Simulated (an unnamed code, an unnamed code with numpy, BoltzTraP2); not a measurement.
**Ba2TeS (invented, alpha-NaFeO2 type): deformation potentials from strained cells**

What does a small strain do to the gap and valleys of Ba2TeS (invented, alpha-NaFeO2 type)? The cell was relaxed beforehand at this level; its volume lies 8.2 % under that of the starting entry.

Calculated with the unnamed code; DFT LDA, scalar-relativistic, plane waves, PAW.

Most raw output is cut from this account.

## Step 1: The structure

Symmetry: R-3m, No. 166, trigonal system. Conventional cell: a = 4.625 Å, b = 4.625 Å, c = 22.875 Å, α = 90.00°, β = 90.00°, γ = 120.00°. Nearest to S lie 6 Ba at 3.18 Å. Nearest to Te lie 6 Ba at 3.39 Å. Nearest to Ba lie 3 S at 3.18 Å and 3 Te at 3.39 Å. Farther neighbours and most contacts between anions are not listed.

## Step 2: Tighter thresholds

The runs that follow take small differences, which need a base closer to rest than an ordinary relaxation gives.

input.yaml

```yaml
crystal:
  lattice:
    - [2.3125812131, 1.3351693859, 7.6249972134]
    - [-2.3125812131, 1.3351693859, 7.6249972134]
    - [0.0, -2.6703387718, 7.6249972134]
  atoms:
    - { symbol: S, position: [1.0, 0.0, 0.0] }
    - { symbol: Te, position: [0.5, 0.5, 0.5] }
    - { symbol: Ba, position: [0.2578414583, 0.2578414583, 0.2578414583] }
    - { symbol: Ba, position: [0.7421585417, 0.7421585417, 0.7421585417] }
kpoints:
  mp_grid: { grid: [9, 9, 9] }
hamiltonian:
  xc: lda
scf:
  occupations: { method: fixed }
output:
  forces: true
  stress: true
  eigenvalues: true
relax:
  adjacent_minimum: "off"
  f_tol: 0.001
  max_steps: 60
  cell: { stress_tol: 0.01 }
```

Run with:

```
$ dft run input.yaml --threads 2 --pin off --max-ram 5120MiB --backend cpu --events-out ev --progress --plain --runs-dir out
```

Elapsed: 47 s, on 2 threads of Arm Neoverse V1, shared host; peak memory 0.57 GiB; 93 s of CPU time.

Little changed from the start: no atom moved by 0.005 Å and no cell edge by 0.1 %.

Numbers from this step:

| Item | Value |
| --- | --- |
| free energy | -19263.7573 eV |
| pressure | 7.89e-4 GPa |
| energy per atom | -4815.9393 eV |
| volume per atom | 35.31 Å³ |
| VBM k | 0, 0, 0 |
| CBM k | 0.1111, -0.4444, -0.4444 |
| gap on the ground-state mesh | 1.352 eV |
| direct gap on the ground-state mesh | 1.670 eV |

## Step 3: Effective masses

Central differences along 13 directions give the curvature at each extremum. Two step lengths are used, which the caption names.

input.yaml

```yaml
crystal:
  lattice:
    - [2.3128516289, 1.3353255105, 7.6219660918]
    - [-2.3128516289, 1.3353255105, 7.6219660918]
    - [0.0, -2.670651021, 7.6219660918]
  atoms:
    - { symbol: S, position: [1.0, 0.0, 0.0] }
    - { symbol: Te, position: [0.5, 0.5, 0.5] }
    - { symbol: Ba, position: [0.2578335568, 0.2578335568, 0.2578335568] }
    - { symbol: Ba, position: [0.7421664432, 0.7421664432, 0.7421664432] }
kpoints:
  mp_grid: { grid: [9, 9, 9] }
hamiltonian:
  xc: lda
scf:
  occupations: { method: gaussian, width: 0.01 }
  n_extra_bands: 10
output:
  eigenvalues: true
  eigenstates:
    kpoints:
      - [0.0, -0.5, -0.5]
      - [0.002944814, -0.502944814, -0.5]
      - [0.001700189, -0.498299811, -0.503400378]
      - [0.009704589, -0.490295411, -0.490295411]
      - [0.003284513, -0.500880083, -0.502404431]
      - [0.000880083, -0.503284513, -0.497595569]
      - [0.008944478, -0.495220118, -0.49313782]
      - [-0.004779882, -0.508944478, -0.50686218]
      [... 151 more points cut here ...]
checkpoint:
  read: start.run
  write: ck
  compress: false
  write_wavefunctions: false
  write_every: 100000
```

It took 26 s on 2 threads; peak memory 0.6 GiB.

This step gave:

```
gap                             : 1.319 eV
least direct gap at the extrema : 1.639 eV
```

Principal masses from central differences at 0.008 and 0.03 1/Å; none where several bands meet, where no mass tensor could be fitted or where the gap at the point is too small for a parabola; further search points (duplicates, points on the flank of a listed extremum, points without a mass tensor) are left out. Band extrema:

| band | point | k1 | k2 | k3 | valleys in the zone | degeneracy | E - E_VBM (eV) | direct gap there (eV) | m1 (m_e) | m2 (m_e) | m3 (m_e) | DOS mass of one valley (m_e) | conductivity mass (m_e) | non-parabolicity (1/eV) |
| --- | --- | --- | --- | --- | --- | --- | --- | --- | --- | --- | --- | --- | --- | --- |
| conduction | F | 0 | -0.5 | -0.5 | 3 | 1 | 1.319 | 1.639 | 0.261 | 0.293 | 1.33 | 0.467 | 0.375 | - |
| valence | Γ | 0 | 0 | 0 | 1 | 2 | 0 | 2.847 | - | - | - | - | - | - |

The refined gap is 1.319 eV, 32 meV under the value on the ground-state mesh, which misses an extremum. Spin–orbit coupling is left out, and with these heavy atoms it can move the edges and change the masses.

## Step 4: Strained cell: uniform, +0.5 %

Uniform scaling of the cell gives the volume potentials and the stiffness against it.

The cell differs from the one that the last finished run ended in (a 8.076 → 8.117 Å, b 8.076 → 8.117 Å, c 8.076 → 8.117 Å).

input.yaml

```yaml
crystal:
  lattice:
    - [2.324415887, 1.3420021381, 7.6600759223]
    - [-2.324415887, 1.3420021381, 7.6600759223]
    - [0.0, -2.6840042761, 7.6600759223]
  atoms:
    - { symbol: S, position: [1.0, 0.0, 0.0] }
    - { symbol: Te, position: [0.5, 0.5, 0.5] }
    - { symbol: Ba, position: [0.2578335568, 0.2578335568, 0.2578335568] }
    - { symbol: Ba, position: [0.7421664432, 0.7421664432, 0.7421664432] }
kpoints:
  mp_grid: { grid: [6, 6, 6] }
hamiltonian:
  xc: lda
scf:
  occupations: { method: gaussian, width: 0.01 }
  n_extra_bands: 8
output:
  forces: true
  stress: true
  eigenvalues: true
  eigenstates:
    kpoints: [[0.0, 0.5, 0.5], [0.5, 0.0, 0.5], [0.5, 0.5, 0.0], [0.0, 0.0, 0.0]]
  write_potential: true
  volumetric_format: npy
relax:
  adjacent_minimum: "off"
  f_tol: 0.002
  max_steps: 30
```

It took 17 s on 2 threads; peak memory 0.45 GiB.

No atom moved by 0.005 Å in the relaxation.

From the run's Fermi level; bands 1 to 21 are filled. Levels at the listed points:

| k1 | k2 | k3 | band 19 (eV) | band 20 (eV) | band 21 (eV) | band 22 (eV) | band 23 (eV) | band 24 (eV) |
| --- | --- | --- | --- | --- | --- | --- | --- | --- |
| 0 | 0.5 | 0.5 | -1.749 | -1.206 | -0.9977 | 0.6767 | 3.687 | 4.166 |
| 0.5 | 0 | 0.5 | -1.749 | -1.206 | -0.9977 | 0.6767 | 3.687 | 4.166 |
| 0.5 | 0.5 | 0 | -1.749 | -1.206 | -0.9977 | 0.6767 | 3.687 | 4.166 |
| 0 | 0 | 0 | -0.9951 | -0.6767 | -0.6767 | 2.125 | 2.336 | 2.336 |

The pressure is -0.60 GPa.

## Step 5: Strained cell: uniform, -0.5 %

The same strain reversed: the difference of the two runs gives the linear term.

The cell differs from the one that the last finished run ended in (a 8.117 → 8.036 Å, b 8.117 → 8.036 Å, c 8.117 → 8.036 Å).

input.yaml, as its differences from that of step 4:

```diff
@@ -2,5 +2,5 @@
   lattice:
-    - [2.324415887, 1.3420021381, 7.6600759223]
-    - [-2.324415887, 1.3420021381, 7.6600759223]
-    - [0.0, -2.6840042761, 7.6600759223]
+    - [2.3012873707, 1.328648883, 7.5838562614]
+    - [-2.3012873707, 1.328648883, 7.5838562614]
+    - [0.0, -2.6572977659, 7.5838562614]
   atoms:
```

Wall time 17 s (2 threads); peak memory 0.45 GiB; 33 s of CPU time.

No atom moved by 0.005 Å in the relaxation.

From the run's Fermi level; bands 1 to 21 are filled. Levels at the listed points:

| k1 | k2 | k3 | band 19 (eV) | band 20 (eV) | band 21 (eV) | band 22 (eV) | band 23 (eV) | band 24 (eV) |
| --- | --- | --- | --- | --- | --- | --- | --- | --- |
| 0 | 0.5 | 0.5 | -1.704 | -1.169 | -0.959 | 0.6416 | 3.763 | 4.279 |
| 0.5 | 0 | 0.5 | -1.704 | -1.169 | -0.959 | 0.6416 | 3.763 | 4.279 |
| 0.5 | 0.5 | 0 | -1.704 | -1.169 | -0.959 | 0.6416 | 3.763 | 4.279 |
| 0 | 0 | 0 | -0.9697 | -0.6415 | -0.6415 | 2.241 | 2.35 | 2.35 |

The pressure is 0.66 GPa.

## Step 6: Strained cell: along x, +0.5 %

A stretch along x gives the potentials and stresses for that axis.

The cell differs from the one that the last finished run ended in (a 8.036 → 8.080 Å, b 8.036 → 8.080 Å, c 8.036 → 8.076 Å).

input.yaml, as its differences from that of step 5:

```diff
@@ -2,5 +2,5 @@
   lattice:
-    - [2.3012873707, 1.328648883, 7.5838562614]
-    - [-2.3012873707, 1.328648883, 7.5838562614]
-    - [0.0, -2.6572977659, 7.5838562614]
+    - [2.324415887, 1.3353255105, 7.6219660918]
+    - [-2.324415887, 1.3353255105, 7.6219660918]
+    - [0.0, -2.670651021, 7.6219660918]
   atoms:
```

Run time: 29 s. Hardware: 2 threads; peak memory 0.55 GiB.

No atom moved by 0.005 Å in the relaxation.

From the run's Fermi level; bands 1 to 21 are filled. Levels at the listed points:

| k1 | k2 | k3 | band 19 (eV) | band 20 (eV) | band 21 (eV) | band 22 (eV) | band 23 (eV) | band 24 (eV) |
| --- | --- | --- | --- | --- | --- | --- | --- | --- |
| 0 | 0.5 | 0.5 | -1.74 | -1.195 | -0.9845 | 0.6645 | 3.712 | 4.198 |
| 0.5 | 0 | 0.5 | -1.74 | -1.195 | -0.9845 | 0.6645 | 3.712 | 4.198 |
| 0.5 | 0.5 | 0 | -1.728 | -1.192 | -1.004 | 0.6625 | 3.71 | 4.21 |
| 0 | 0 | 0 | -0.984 | -0.6811 | -0.6625 | 2.175 | 2.313 | 2.35 |

## Step 7: Strained cell: along x, -0.5 %

The cell differs from the one that the last finished run ended in (γ 33.4 → 33.1°; other edges change by under 0.2 %).

input.yaml, as its differences from that of step 6:

```diff
@@ -2,4 +2,4 @@
   lattice:
-    - [2.324415887, 1.3353255105, 7.6219660918]
-    - [-2.324415887, 1.3353255105, 7.6219660918]
+    - [2.3012873707, 1.3353255105, 7.6219660918]
+    - [-2.3012873707, 1.3353255105, 7.6219660918]
     - [0.0, -2.670651021, 7.6219660918]
```

Wall time 20 s (2 threads); peak memory 0.52 GiB; 39 s of CPU time.

No atom moved by 0.005 Å in the relaxation.

From the run's Fermi level; bands 1 to 21 are filled. Levels at the listed points:

| k1 | k2 | k3 | band 19 (eV) | band 20 (eV) | band 21 (eV) | band 22 (eV) | band 23 (eV) | band 24 (eV) |
| --- | --- | --- | --- | --- | --- | --- | --- | --- |
| 0 | 0.5 | 0.5 | -1.723 | -1.19 | -0.9814 | 0.6457 | 3.73 | 4.234 |
| 0.5 | 0 | 0.5 | -1.723 | -1.19 | -0.9814 | 0.6457 | 3.73 | 4.234 |
| 0.5 | 0.5 | 0 | -1.736 | -1.192 | -0.9612 | 0.6475 | 3.731 | 4.224 |
| 0 | 0 | 0 | -0.9901 | -0.6646 | -0.6457 | 2.185 | 2.326 | 2.364 |

## Step 8: Strained cell: along z, +0.5 %

A stretch along z gives the potentials and stresses for that axis.

The cell differs from the one that the last finished run ended in (a 8.073 → 8.112 Å, b 8.073 → 8.112 Å, c 8.076 → 8.112 Å).

input.yaml, as its differences from that of step 7:

```diff
@@ -2,5 +2,5 @@
   lattice:
-    - [2.3012873707, 1.3353255105, 7.6219660918]
-    - [-2.3012873707, 1.3353255105, 7.6219660918]
-    - [0.0, -2.670651021, 7.6219660918]
+    - [2.3128516289, 1.3353255105, 7.6600759223]
+    - [-2.3128516289, 1.3353255105, 7.6600759223]
+    - [0.0, -2.670651021, 7.6600759223]
   atoms:
```

Wall time 17 s (2 threads); peak memory 0.46 GiB.

From the run's Fermi level; bands 1 to 21 are filled. Levels at the listed points:

| k1 | k2 | k3 | band 19 (eV) | band 20 (eV) | band 21 (eV) | band 22 (eV) | band 23 (eV) | band 24 (eV) |
| --- | --- | --- | --- | --- | --- | --- | --- | --- |
| 0 | 0.5 | 0.5 | -1.741 | -1.203 | -0.9812 | 0.6599 | 3.707 | 4.192 |
| 0.5 | 0 | 0.5 | -1.741 | -1.203 | -0.9812 | 0.6599 | 3.707 | 4.192 |
| 0.5 | 0.5 | 0 | -1.741 | -1.203 | -0.9812 | 0.6599 | 3.707 | 4.192 |
| 0 | 0 | 0 | -1.001 | -0.6599 | -0.6599 | 2.139 | 2.349 | 2.349 |

## Step 9: Strained cell: along z, -0.5 %

The opposite sign, so that central differences cancel the even orders.

The cell differs from the one that the last finished run ended in (a 8.112 → 8.040 Å, b 8.112 → 8.040 Å, c 8.112 → 8.040 Å, α 33.1 → 33.4°, β 33.1 → 33.4°, γ 33.1 → 33.4°).

input.yaml, as its differences from that of step 8:

```diff
@@ -2,5 +2,5 @@
   lattice:
-    - [2.3128516289, 1.3353255105, 7.6600759223]
-    - [-2.3128516289, 1.3353255105, 7.6600759223]
-    - [0.0, -2.670651021, 7.6600759223]
+    - [2.3128516289, 1.3353255105, 7.5838562614]
+    - [-2.3128516289, 1.3353255105, 7.5838562614]
+    - [0.0, -2.670651021, 7.5838562614]
   atoms:
```

Elapsed: 18 s, on 2 threads; peak memory 0.45 GiB; 35 s of CPU time.

From the run's Fermi level; bands 1 to 21 are filled. Levels at the listed points:

| k1 | k2 | k3 | band 19 (eV) | band 20 (eV) | band 21 (eV) | band 22 (eV) | band 23 (eV) | band 24 (eV) |
| --- | --- | --- | --- | --- | --- | --- | --- | --- |
| 0 | 0.5 | 0.5 | -1.714 | -1.173 | -0.9764 | 0.6588 | 3.743 | 4.247 |
| 0.5 | 0 | 0.5 | -1.714 | -1.173 | -0.9764 | 0.6588 | 3.743 | 4.247 |
| 0.5 | 0.5 | 0 | -1.714 | -1.173 | -0.9764 | 0.6588 | 3.743 | 4.247 |
| 0 | 0 | 0 | -0.9644 | -0.6588 | -0.6588 | 2.235 | 2.336 | 2.336 |

## Step 10: Deformation potentials

Levels of different cells share no zero. Differences between bands need none; single edges are taken against a deep semicore band.

This step: DFT LDA, scalar-relativistic, plane waves, PAW (unnamed code with numpy post-processing).

Numbers from this step:

```yaml
modulus_for_uniform_scaling_voigt: 42 GPa
conduction_volume_potential: 1.762 eV, from the deepest semicore band
valence_volume_potential: -0.581 eV, from the deepest semicore band
longitudinal_constants: 70.2, 70.2, 61.1 GPa, along x, y and z of the run's Cartesian frame, ions relaxed
effective_acoustic_potentials: 1.68, 1.71 eV, electrons and holes, as the scattering model takes them: the volume part, with a shear part where a uniaxial potential or b and d were obtained; below cubic symmetry the r.m.s. over the strain directions that were run, each counted once
bulk_modulus: 42 GPa
volume_deformation_potential_of_the_gap: 2.343 eV, dE_gap/dlnV
pressure_coefficient_of_the_gap: -55.5 meV/GPa
```

Central differences at +-0.005; hydro per unit volume strain; mean over a degenerate set; potential at the nuclei: smooth potential under a Gaussian of 0.2 Å, mean over atoms; neither reference gives absolute potentials. Deformation, by row:

| strain | band | point | kx (Å⁻¹) | ky (Å⁻¹) | kz (Å⁻¹) | dE/d(strain), from the electrostatic potential at the nuclei (eV) | the same from the deepest semicore band (eV) | lowest branch less the mean (eV) | highest branch less the mean (eV) |
| --- | --- | --- | --- | --- | --- | --- | --- | --- | --- |
| hydro | conduction | F | 0.679 | 0.392 | -0.275 | - | 1.762 | - | - |
| hydro | valence | Γ | 0 | 0 | 0 | - | -0.581 | 0 | 0 |
| xx | conduction | F | 0.679 | 0.392 | -0.275 | - | 2.248 | - | - |
| xx | conduction | F | 0 | -0.784 | -0.275 | - | 1.874 | - | - |
| xx | valence | Γ | 0 | 0 | 0 | - | -1.289 | -1.88 | 1.88 |
| zz | conduction | F | 0.679 | 0.392 | -0.275 | - | 1.039 | - | - |
| zz | valence | Γ | 0 | 0 | 0 | - | 0.825 | 0 | 0 |

One per cent more volume, by uniform scaling, moves the gap of 1.32 eV by +23 meV.

## Step 11: What came out

| Property | Result |
| --- | --- |
| modulus for uniform scaling (Voigt) | 42 GPa |
| conduction volume potential | 1.762 eV, from the deepest semicore band |
| valence volume potential | -0.581 eV, from the deepest semicore band |
| longitudinal constants | 70.2, 70.2, 61.1 GPa, along x, y and z of the run's Cartesian frame, ions relaxed |
| effective acoustic potentials | 1.68, 1.71 eV, electrons and holes, as the scattering model takes them: the volume part, with a shear part where a uniaxial potential or b and d were obtained; below cubic symmetry the r.m.s. over the strain directions that were run, each counted once |
| bulk modulus | 42 GPa |
| volume deformation potential of the gap | 2.343 eV, dE_gap/dlnV |
| pressure coefficient of the gap | -55.5 meV/GPa |

In words: The gap changes by 2.34 eV per unit of uniform volume strain, and by -56 meV per GPa of hydrostatic pressure. Uniform shrinking of the cell narrows the gap. Differences between bands need no reference. Shifts of a single edge depend on the reference, and the one used here is not absolute. Spin–orbit coupling is left out, which can shift and split bands of the heavier elements. The structure was built on a prototype and is not known to exist; its stability against other structures was not tested.

[Launcher and loader lines and one remark on files are left out of these logs.]

[Logs are printed without paths, hosts, clocks, repeated set-up lines and the standing remarks that a program may print on its own settings, such as how far it seeks lower states.]

[Hosts, paths, dates, database ids (printed as entryN), source tags and the programs' standing remarks are cut or masked in the printed files.]
